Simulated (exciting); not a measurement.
## Cl L₂,₃-edge absorption of NaCl, all-electron BSE

How far do the exchange and direct terms reshape the Cl L₂,₃ edge of NaCl?

Method: X-ray absorption, core-level Bethe-Salpeter equation, exchange and statically screened direct term, Tamm-Dancoff, all-electron LAPW+lo PBEsol, in exciting sodium.

The database entry behind the starting cell differs from later determinations by our own check (an axis about 0.4 % short against later determinations), so it need not match the best structure at ambient conditions.

### 1. The structure

It takes space group Fm-3m (No. 225, cubic). The conventional cell has a = 5.620 Å, b = 5.620 Å, c = 5.620 Å, α = 90.00°, β = 90.00°, γ = 90.00°. Nearest to Cl lie 6 Na at 2.81 Å. Na has 6 Cl at 2.81 Å nearest. Farther neighbours and most contacts between anions are not listed.

Structure file:

```cif
data_structure
_symmetry_space_group_name_H-M 'Fm-3m'
_symmetry_Int_Tables_number 225
_cell_length_a 5.6200
_cell_length_b 5.6200
_cell_length_c 5.6200
_cell_angle_alpha 90.000
_cell_angle_beta 90.000
_cell_angle_gamma 90.000
_cell_volume 177.50
loop_
_atom_site_label
_atom_site_type_symbol
_atom_site_symmetry_multiplicity
_atom_site_Wyckoff_symbol
_atom_site_fract_x
_atom_site_fract_y
_atom_site_fract_z
_atom_site_occupancy
Cl1 Cl 4 b 0.50000 0.00000 0.00000 1
Na1 Na 4 a 0.00000 0.00000 0.00000 1
```

Differences between curves are given as r.m.s. difference over r.m.s. height.

### 2. Ground state

The species files are the program's own, with muffin-tin radii set in the input.

File input.xml:

```
<input>
  <title>NaCl</title>
  <structure speciespath="." autormt="false" epslat="1.0e-5">
    <crystal>
      <basevect>0.0000000000 5.3101304092 5.3101304092</basevect>
      <basevect>5.3101304092 0.0000000000 5.3101304092</basevect>
      <basevect>5.3101304092 5.3101304092 0.0000000000</basevect>
    </crystal>
    <species speciesfile="Cl.xml" rmt="2.300">
      <atom coord="0.5000000000 0.5000000000 0.5000000000"/>
    </species>
    <species speciesfile="Na.xml" rmt="2.300">
      <atom coord="0.0000000000 0.0000000000 0.0000000000"/>
    </species>
  </structure>
  <groundstate do="fromscratch" xctype="GGA_PBE_SOL" ngridk="4 4 4" rgkmax="7" gmaxvr="14" nempty="8" swidth="0.001" maxscl="100" epsengy="1e-5"/>
</input>
```

Launch:

```
> OMP_NUM_THREADS=1 mpirun -n 4 exciting
```

Numbers of over 12 decimals in the logs are rounded to 6 here.

What it wrote:

```text
EXCITING SODIUM started
********************************************************************************
* Ground-state run starting from atomic densities                              *
********************************************************************************
+ Starting initialization                                                      +
[... lattice and species ...]
 Spin treatment                             :    spin-unpolarised
 Number of Bravais lattice symmetries       :      48
[...]
+ Self-consistent loop stopped                                                 +
 STATE.OUT is written
********************************************************************************
* Groundstate module stopped                                                   *
********************************************************************************
 Total time spent (seconds)                 :        11.71
- CAUTION! Warnings have been written in file WARNING.OUT !                    -
| EXCITING SODIUM stopped                                                      =
[key lines of the parts left out:]
Total energy                               :      -622.99403137
Fermi energy                               :         0.04068949
```

Wall time 14 s (4 MPI ranks of Arm Neoverse V1, shared host).

The warnings file holds hints only, no warning.

The mesh shows a gap of 5.02 eV. Core levels (Dirac, from the valence top):

| atom | level | energy (eV) |
| --- | --- | --- |
| Cl | 1s1/2 | -2737.4 |
| Cl | 2s1/2 | -243.1 |
| Cl | 2p1/2 | -183.4 |
| Cl | 2p3/2 | -181.7 |
| Na | 1s1/2 | -1022.9 |

### 3. A richer basis for the empty states

Each species file gets more local orbitals, built from u and its energy derivative at 0.15 Ha and u at 0.9 Ha.

input.xml is that of step 2.

File SPECIES.xml, added lines:

```
<lo l="L">  <!-- L = 0, 1, 2 -->
  <wf matchingOrder="0" trialEnergy="0.1500" searchE="false"/>
  <wf matchingOrder="1" trialEnergy="0.1500" searchE="false"/>
  <wf matchingOrder="0" trialEnergy="0.9000" searchE="false"/>
</lo>
```

Launch:

```
> OMP_NUM_THREADS=1 mpirun -n 4 exciting
```

What it wrote:

```text
EXCITING SODIUM started
********************************************************************************
* Ground-state run starting from atomic densities                              *
********************************************************************************
+ Starting initialization                                                      +
[... lattice and species ...]
 Spin treatment                             :    spin-unpolarised
 Number of Bravais lattice symmetries       :      48
[...]
+ Self-consistent loop stopped                                                 +
 STATE.OUT is written
********************************************************************************
* Groundstate module stopped                                                   *
********************************************************************************
 Total time spent (seconds)                 :        10.81
- CAUTION! Warnings have been written in file WARNING.OUT !                    -
| EXCITING SODIUM stopped                                                      =
[key lines of the parts left out:]
Total energy                               :      -622.99458003
Fermi energy                               :         0.04095949
```

Elapsed: 12 s, on 4 MPI ranks.

Against the first ground state the total energy moves by -7 meV an atom and the gap by -0.04 eV.

### 4. Screening, kernels and BSE for Cl atom 1

The absorber has 6 Na at 2.81 Å (octahedral, site symmetry m-3m).

input.xml, as its differences from that of step 3:

```diff
@@ -15,3 +15,19 @@
   </structure>
-  <groundstate do="fromscratch" xctype="GGA_PBE_SOL" ngridk="4 4 4" rgkmax="7" gmaxvr="14" nempty="8" swidth="0.001" maxscl="100" epsengy="1e-5"/>
+  <groundstate do="skip" xctype="GGA_PBE_SOL" ngridk="4 4 4" rgkmax="7" gmaxvr="14" nempty="8" swidth="0.001" maxscl="100" epsengy="1e-5"/>
+  <xs xstype="BSE" ngridk="4 4 4" ngridq="4 4 4" vkloff="0.097 0.273 0.493" rgkmax="7" nempty="22" gqmax="3" lmaxapwwf="5" lmaxemat="3" broad="0.01654" tevout="true">
+    <energywindow intv="6.416 8.095" points="456"/>
+    <screening screentype="full" nempty="39"/>
+    <BSE xas="true" xasspecies="1" xasatom="1" xasedge="L23" bsetype="singlet" nstlxas="1 18"/>
+    <qpointset>
+      <qpoint>0 0 0</qpoint>
+    </qpointset>
+    <plan>
+      <doonly task="xsgeneigvec"/>
+      <doonly task="writepmatxs"/>
+      <doonly task="scrgeneigvec"/>
+      <doonly task="scrwritepmat"/>
+      <doonly task="screen"/>
+      <doonly task="scrcoulint"/>
+    </plan>
+  </xs>
 </input>
```

File input.xml for the exchange start (cutoff and plan only):

```
  gqmax="2.5"
  <plan>
    <doonly task="exccoulint"/>
  </plan>
```

File input.xml for the last start (plan only):

```
  <plan>
    <doonly task="bse"/>
  </plan>
```

Launch:

```
> OMP_NUM_THREADS=1 mpirun -n 4 exciting
> OMP_NUM_THREADS=1 mpirun -n 4 exciting
> OMP_NUM_THREADS=4 exciting
```

What it wrote:

```text
| EXCITING SODIUM started for task xsgeneigvec ( 301)                          =
One-shot GS runs for BSE calculations
One-shot GS runs for k+qmt/2 grids
Info(xsgeneigvec): Generating eigenvectors for Q-point      1
Info(xsgeneigvec): Generation of eigenvectors finished
| EXCITING SODIUM started for task writepmatxs ( 320)                          =
Info(writepmatxs): Momentum matrix elements finished
| EXCITING SODIUM started for task scrgeneigvec ( 401)                         =
One-shot GS runs for BSE calculations
One-shot GS runs for k+qmt/2 grids
[...]
Info(setup_bse_block): Setting up RR part of hamiltonian
Info(setup_bse_block): Singlet spin state
Info(bse): Diagonalizing RR Hamiltonian (TDA)
Info(bse): Invoking Lapack routine ZHEEVR
      6912 eigen solutions found in the interval:
         i1=       1 i2=    6912
Info(bse): Writing excition energies and oscillator strengths to text file.
Info(makespectrum_dist): Making spectrum using formula for coupling with time reversed AR basis.
Info(makespectrum_dist): Using formalism for vanishing momentum transfer.
Info(writederived): Writing quantities derived from the macroscopic dielectric function.
Info(bselauncher): Spectrum finished for iqmt=  1
Info(bselauncher): All done for BSE type singlet
```

Wall time 10 min (4 MPI ranks).

Wall time by task: xsgeneigvec 2.2 s, writepmatxs 3.8 s, scrgeneigvec 1.6 s, scrwritepmat 1.5 s, screen 22 s, scrcoulint 2 min, exccoulint 5.2 min, bse 2.5 min.

The Cl L₂,₃ spectrum of Cl atom 1 (energy from the Kohn–Sham onset, core level to the lowest empty state found on the meshes used, 186.58 eV; the ground-state mesh sets it, and the shifted mesh has its lowest transition 0.40 eV above it; Im ε scaled to the maximum of the singlet run; cut below the end of the band set):

```csv
E (eV),Im ε
-4.5,0.02
-4.0,0.03
-3.5,0.03
-3.0,0.04
-2.5,0.06
-2.0,0.10
-1.5,0.21
-1.0,0.20
-0.5,0.23
0.0,0.43
0.5,0.87
1.0,0.81
1.5,0.60
2.0,0.68
2.5,0.84
3.0,0.74
3.5,0.65
4.0,0.60
4.5,0.64
5.0,0.64
5.5,0.59
6.0,0.62
6.5,0.75
7.0,0.84
7.5,0.86
8.0,0.84
8.5,0.94
9.0,0.98
9.5,0.86
10.0,0.83
10.5,0.84
11.0,0.73
11.5,0.68
12.0,0.70
12.5,0.69
13.0,0.64
13.5,0.61
14.0,0.60
14.5,0.59
15.0,0.61
15.5,0.64
16.0,0.68
16.5,0.65
17.0,0.61
17.5,0.62
18.0,0.60
18.5,0.53
19.0,0.49
```

Maxima (height): 0.7 eV (0.95), 2.4 eV (0.84), 7.3 eV (0.86), 8.8 eV (1.00), 10.4 eV (0.84), 12.2 eV (0.70) and 16.1 eV (0.68); 3 lower ones aren't listed.

The Hamiltonian has 6912 rows. The lowest groups of eigenvalues and the brightest ones, on the scale above (the program counts from the shifted mesh's onset, 0.40 eV higher). Core spinors bring spin-forbidden partners, so dark means forbidden by spin or by symmetry, and the shifted mesh splits states that symmetry would keep together:

| energy (eV) | states within 10 meV | relative strength |
| --- | --- | --- |
| -1.359 | 4 | 1.00 |
| -0.420 | 4 | 0.086 |
| -0.111 | 4 | 0.041 |
| 0.047 | 2 | 0.011 |
| 0.058 | 2 | 0.0045 |
| 0.197 | 4 | 0.11 |
| 0.334 | 2 | 0.58 |
| 0.540 | 2 | 0.57 |
| 0.551 | 4 | 0.64 |
| 0.763 | 2 | 0.79 |
| 2.245 | 6 | 0.56 |
| 8.785 | 6 | 0.61 |

### 5. Independent particles

input.xml, as its differences from that of step 4:

```diff
@@ -19,3 +19,3 @@
     <screening screentype="full" nempty="39"/>
-    <BSE xas="true" xasspecies="1" xasatom="1" xasedge="L23" bsetype="singlet" nstlxas="1 18"/>
+    <BSE xas="true" xasspecies="1" xasatom="1" xasedge="L23" bsetype="IP" nstlxas="1 18"/>
     <qpointset>
@@ -24,8 +24,3 @@
     <plan>
-      <doonly task="xsgeneigvec"/>
-      <doonly task="writepmatxs"/>
-      <doonly task="scrgeneigvec"/>
-      <doonly task="scrwritepmat"/>
-      <doonly task="screen"/>
-      <doonly task="scrcoulint"/>
+      <doonly task="bse"/>
     </plan>
```

Launch:

```
> OMP_NUM_THREADS=4 exciting
```

What it wrote:

```text
| EXCITING SODIUM started for task bse ( 445)                                  =
Info(bselauncher): Init time:    0.370729
Info(bselauncher): Setting up and diagonalizing BSE Hamiltonian.
Info(bselauncher): Using momentum transfer vectors from list :   1 to  1
Info(bselauncher): Distributing qmt-points over   1 processes.
Info(bselauncher): BSE type: IP
Info(bselauncher): Momentum transfer list index: iqmt=  1
Info(bselauncher): Momentum transfer: vqmtl=   0.000   0.000   0.000
Info(bse): Inspecting occupations...
Info(setranges_modxs): Number of non-reduced k-points:       64
[...]
highest unoccupied state:  26
  Opening gap with a scissor of:      0.000/H      0.000/eV
Info(select_transitions): Number of participating transitions:    6912
Info(bse): Selecting transitions...
Info(bse):bsegap (eV):   186.981213
Info(bse): IP requested, nothing much to do
Info(bse): Writing excition energies and oscillator strengths to text file.
Info(makespectrum_dist): Making spectrum using formula for coupling with time reversed AR basis.
Info(makespectrum_dist): Using formalism for vanishing momentum transfer.
Info(writederived): Writing quantities derived from the macroscopic dielectric function.
Info(bselauncher): Spectrum finished for iqmt=  1
Info(bselauncher): All done for BSE type IP
```

Run time: 1.5 s. Hardware: 4 threads.

Maxima (height): 6.7 eV (0.42), 12.1 eV (0.80), 13.8 eV (0.87) and 18.0 eV (0.85); the curve is highest at the end of the window. Against the singlet run the r.m.s. difference is 55 %. Moving the earlier curve by +6.1 eV leaves 28 %. The highest maximum lies at 13.8 eV (0.87), against 8.8 eV (1.00).

### 6. Exchange alone

input.xml, as its differences from that of step 5:

```diff
@@ -19,3 +19,3 @@
     <screening screentype="full" nempty="39"/>
-    <BSE xas="true" xasspecies="1" xasatom="1" xasedge="L23" bsetype="IP" nstlxas="1 18"/>
+    <BSE xas="true" xasspecies="1" xasatom="1" xasedge="L23" bsetype="RPA" nstlxas="1 18"/>
     <qpointset>
```

Launch:

```
> OMP_NUM_THREADS=4 exciting
```

What it wrote:

```text
| EXCITING SODIUM started for task bse ( 445)                                  =
Info(bselauncher): Init time:    0.374841
Info(bselauncher): Setting up and diagonalizing BSE Hamiltonian.
Info(bselauncher): Using momentum transfer vectors from list :   1 to  1
Info(bselauncher): Distributing qmt-points over   1 processes.
Info(bselauncher): BSE type: RPA
Info(bselauncher): Momentum transfer list index: iqmt=  1
Info(bselauncher): Momentum transfer: vqmtl=   0.000   0.000   0.000
Info(bse): Inspecting occupations...
Info(setranges_modxs): Number of non-reduced k-points:       64
[...]
Info(setup_bse_block): Setting up RR part of hamiltonian
Info(setup_bse_block): Using RPA approximation
Info(bse): Diagonalizing RR Hamiltonian (TDA)
Info(bse): Invoking Lapack routine ZHEEVR
      6912 eigen solutions found in the interval:
         i1=       1 i2=    6912
Info(bse): Writing excition energies and oscillator strengths to text file.
Info(makespectrum_dist): Making spectrum using formula for coupling with time reversed AR basis.
Info(makespectrum_dist): Using formalism for vanishing momentum transfer.
Info(writederived): Writing quantities derived from the macroscopic dielectric function.
Info(bselauncher): Spectrum finished for iqmt=  1
Info(bselauncher): All done for BSE type RPA
```

It took 2.5 min on 4 threads.

Maxima (height): 6.7 eV (0.40), 12.1 eV (0.77), 13.9 eV (0.84) and 18.0 eV (0.84); the curve is highest at the end of the window. Against the independent-particle run the r.m.s. difference is 4 %.

### 7. Direct term alone

input.xml, as its differences from that of step 6:

```diff
@@ -19,3 +19,3 @@
     <screening screentype="full" nempty="39"/>
-    <BSE xas="true" xasspecies="1" xasatom="1" xasedge="L23" bsetype="RPA" nstlxas="1 18"/>
+    <BSE xas="true" xasspecies="1" xasatom="1" xasedge="L23" bsetype="triplet" nstlxas="1 18"/>
     <qpointset>
```

Launch:

```
> OMP_NUM_THREADS=4 exciting
```

What it wrote:

```text
| EXCITING SODIUM started for task bse ( 445)                                  =
Info(bselauncher): Init time:    0.374400
Info(bselauncher): Setting up and diagonalizing BSE Hamiltonian.
Info(bselauncher): Using momentum transfer vectors from list :   1 to  1
Info(bselauncher): Distributing qmt-points over   1 processes.
Info(bselauncher): BSE type: triplet
Info(bselauncher): Momentum transfer list index: iqmt=  1
Info(bselauncher): Momentum transfer: vqmtl=   0.000   0.000   0.000
Info(bse): Inspecting occupations...
[...]
Info(setup_bse_block): Setting up RR part of hamiltonian
Info(setup_bse_block): Triplet spin state
Info(bse): Diagonalizing RR Hamiltonian (TDA)
Info(bse): Invoking Lapack routine ZHEEVR
      6912 eigen solutions found in the interval:
         i1=       1 i2=    6912
Info(bse): Writing excition energies and oscillator strengths to text file.
Info(makespectrum_dist): Making spectrum using formula for coupling with time reversed AR basis.
Info(makespectrum_dist): Using formalism for vanishing momentum transfer.
Info(writederived): Writing quantities derived from the macroscopic dielectric function.
Info(bselauncher): Spectrum finished for iqmt=  1
Info(bselauncher): All done for BSE type triplet
```

The job ended after 2.5 min (4 threads).

Maxima (height): 0.6 eV (1.02), 2.4 eV (0.88), 7.2 eV (0.89), 8.7 eV (1.00) and 10.3 eV (0.83); 5 lower ones aren't listed. The spectrum differs from the singlet run by 4 % r.m.s. The highest maximum lies at 0.6 eV (1.02), against 8.8 eV (1.00).

### 8. Broadening

Changed against the first singlet run: half width (eV) from 0.45 to 1.35.

input.xml, as its differences from that of step 7:

```diff
@@ -16,6 +16,6 @@
   <groundstate do="skip" xctype="GGA_PBE_SOL" ngridk="4 4 4" rgkmax="7" gmaxvr="14" nempty="8" swidth="0.001" maxscl="100" epsengy="1e-5"/>
-  <xs xstype="BSE" ngridk="4 4 4" ngridq="4 4 4" vkloff="0.097 0.273 0.493" rgkmax="7" nempty="22" gqmax="3" lmaxapwwf="5" lmaxemat="3" broad="0.01654" tevout="true">
+  <xs xstype="BSE" ngridk="4 4 4" ngridq="4 4 4" vkloff="0.097 0.273 0.493" rgkmax="7" nempty="22" gqmax="3" lmaxapwwf="5" lmaxemat="3" broad="0.04961" tevout="true">
     <energywindow intv="6.416 8.095" points="456"/>
     <screening screentype="full" nempty="39"/>
-    <BSE xas="true" xasspecies="1" xasatom="1" xasedge="L23" bsetype="triplet" nstlxas="1 18"/>
+    <BSE xas="true" xasspecies="1" xasatom="1" xasedge="L23" bsetype="singlet" nstlxas="1 18"/>
     <qpointset>
```

Launch:

```
> OMP_NUM_THREADS=4 exciting
```

What it wrote:

```text
| EXCITING SODIUM started for task bse ( 445)                                  =
Info(bselauncher): Init time:    0.373491
Info(bselauncher): Setting up and diagonalizing BSE Hamiltonian.
Info(bselauncher): Using momentum transfer vectors from list :   1 to  1
Info(bselauncher): Distributing qmt-points over   1 processes.
Info(bselauncher): BSE type: singlet
Info(bselauncher): Momentum transfer list index: iqmt=  1
Info(bselauncher): Momentum transfer: vqmtl=   0.000   0.000   0.000
Info(bse): Inspecting occupations...
[...]
Info(setup_bse_block): Setting up RR part of hamiltonian
Info(setup_bse_block): Singlet spin state
Info(bse): Diagonalizing RR Hamiltonian (TDA)
Info(bse): Invoking Lapack routine ZHEEVR
      6912 eigen solutions found in the interval:
         i1=       1 i2=    6912
Info(bse): Writing excition energies and oscillator strengths to text file.
Info(makespectrum_dist): Making spectrum using formula for coupling with time reversed AR basis.
Info(makespectrum_dist): Using formalism for vanishing momentum transfer.
Info(writederived): Writing quantities derived from the macroscopic dielectric function.
Info(bselauncher): Spectrum finished for iqmt=  1
Info(bselauncher): All done for BSE type singlet
```

Run time: 2.4 min. Hardware: 4 threads.

Against the singlet run the r.m.s. difference is 14 %. The highest maximum lies at 8.8 eV (0.80), against 8.8 eV (1.00). Only the width of each line changes; the area stays. A table step wider than the lines misses their tops.

| E (eV) | first run | this run |
| --- | --- | --- |
| -10.0 | 0.01 | 0.02 |
| -9.0 | 0.01 | 0.03 |
| -8.0 | 0.01 | 0.03 |
| -7.0 | 0.01 | 0.04 |
| -6.0 | 0.02 | 0.05 |
| -5.0 | 0.02 | 0.06 |
| -4.0 | 0.03 | 0.08 |
| -3.0 | 0.04 | 0.12 |
| -2.0 | 0.10 | 0.18 |
| -1.0 | 0.20 | 0.28 |
| 0.0 | 0.43 | 0.45 |
| 1.0 | 0.81 | 0.59 |
| 2.0 | 0.68 | 0.62 |
| 3.0 | 0.74 | 0.64 |
| 4.0 | 0.60 | 0.62 |
| 5.0 | 0.64 | 0.62 |
| 6.0 | 0.62 | 0.66 |
| 7.0 | 0.84 | 0.73 |
| 8.0 | 0.84 | 0.78 |
| 9.0 | 0.98 | 0.80 |
| 10.0 | 0.83 | 0.76 |
| 11.0 | 0.73 | 0.71 |
| 12.0 | 0.70 | 0.66 |
| 13.0 | 0.64 | 0.63 |
| 14.0 | 0.60 | 0.60 |
| 15.0 | 0.61 | 0.59 |
| 16.0 | 0.68 | 0.60 |
| 17.0 | 0.61 | 0.57 |
| 18.0 | 0.60 | 0.53 |
| 19.0 | 0.49 | 0.47 |

(Continued in part 2 of 2.)

[Banner, clock and machine lines of the logs are left out without a mark of their own.]

[Logs are printed without paths, hosts, clocks, repeated set-up lines and the standing remarks that a program may print on its own settings, such as how far it seeks lower states.]

[Hosts, paths, dates, database ids (printed as entryN), source tags and the programs' standing remarks are cut or masked in the printed files.]
